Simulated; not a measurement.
Records of electronic-structure calculations.

## Hybrid functionals on random alloy of the diamond Si-Ge line, x = 0.5 (64 atoms)

The cell holds 64 atoms: 32 Si and 32 Ge. Its edges and angles: a = 11.229 Å, b = 11.229 Å, c = 11.229 Å, α = 90.0°, β = 90.0°, γ = 90.0°. It derives from Si (diamond Si-Ge) and Ge, repeated 2×2×2. diamond Si-Ge: 64 atoms, 32 of 64 Si sites given to Ge at random, cell and internal coordinates interpolated linearly between the end members (Vegard's rule); not relaxed, displaced by a Gaussian of 0.02 A. Lattice constants are starting values near those of PBE.

| Property | Result |
| --- | --- |
| method | Kohn-Sham DFT, PBE, PAW (set soft_2), plane waves (and 7 further levels or steps) |
| program | unnamed code |
| settings of one run | cutoff 420 eV, 1×1×1 k-mesh, Fermi-Dirac occupations, smearing width 0.025 eV, threads 4, repeats 1×1×1, PAW set soft 2 |
| cost | 8 runs, 39 min in all on 4 threads of Arm Neoverse V1, shared host (the runs of this entry) |
| notes | One k-point samples the zone, so gaps and level spacings can miss the band edges. The geometry was built by rule, was displaced at random and isn’t relaxed at this level: its force components are 0.35 eV/Å r.m.s. The host structure and its lattice constant were typed by rule, without a check against the phase diagram. Only the Γ point is sampled, in a cell whose shortest periodic width is 11 Å. |
| free energy per atom | -2465.2461 eV/atom |
| density | 3.78 g/cm³ |
| pressure | -0.06772 GPa |
| r.m.s. force component | 0.3548 eV/Å |
| spacing of highest filled and lowest empty level | 0.4546 eV |
| wall time of the 8 DFT runs | 39 min |

In order of size, the gap is 0.313 eV (LDA), 0.370 eV (PBEsol), 0.455 eV (PBE), 0.709 eV (r2SCAN), 1.14 eV (HSE06), 1.60 eV (B3LYP) and 1.81 eV (PBE0). Among the changes of functional, dispersion, potentials or spin set against this reference that can be judged, functional LDA moves the forces most, by 51 meV/Å r.m.s. (14 %). Left aside here: functional HSE06, support functions (28 meV/Å).

[Hosts, paths, dates, database ids (printed as entryN), source tags and the programs' standing remarks are cut or masked in the printed files.]
